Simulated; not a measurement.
HfSeS (1T monolayer (Janus)), computed twice by G0W0.

The cell holds 3 atoms: 1 Hf, 1 S and 1 Se. Its edges and angles: a = 3.718 Å, b = 3.718 Å, c = 29.200 Å, α = 90.0°, β = 90.0°, γ = 120.0°. Vacuum lies along c.

```
Hf S Se
1.0
     3.71793    0.00000    0.00000
    -1.85897    3.21982    0.00000
     0.00000    0.00000   29.20000
Hf S Se
1 1 1
Cartesian
  0.0000 0.0000 14.7178
  0.0000 2.1465 16.1049
  1.8590 1.0733 13.0951
```

The structure was relaxed with PBE. The runs that relaxed it are not among those shown. Spin-orbit coupling is left out unless a run names it.

The first (start PBE, 3×3×1 mesh, 314 empty bands, screening to 54 eV, PAW set soft_1 files; 4 threads of Arm Neoverse V2, shared host) gave, on its mesh: starting gap 0.94 eV, G0W0 gap 1.55 eV, mean of 1 + 4πα/V (set by the cell height) 4.62, 36 s.

Q: The second changes mesh from 3×3×1 to 6×6×1 and frequency model from contour deformation to plasmon pole. What does it give?

It gave: starting gap 0.85 eV, G0W0 gap 1.82 eV, mean of 1 + 4πα/V (set by the cell height) 2.98, 2.3 min. The G0W0 gap moves by +0.27 eV, −0.08 eV from the start and +0.36 eV from the correction. Σc changes by −0.57 eV at the valence top and +0.57 eV at the conduction bottom, and Σx − Vxc between them by −0.78 eV.

Limits: not at the basis limit; coarse mesh for a sheet; no spin-orbit coupling.

[Paths, hosts, dates, memory and timing lines, banners, echoed tables and standing remarks are left out of the program output.]

[Logs are printed without paths, hosts, clocks, repeated set-up lines and the standing remarks that a program may print on its own settings, such as how far it seeks lower states.]

[Runs of the session that timed out or met a known fault of the program may be left out.]

[Cells called generated may have been cut or substituted from an entry of the Crystallography Open Database or the Materials Project.]

[Hosts, paths, dates, database ids (printed as entryN), source tags and the programs' standing remarks are cut or masked in the printed files.]
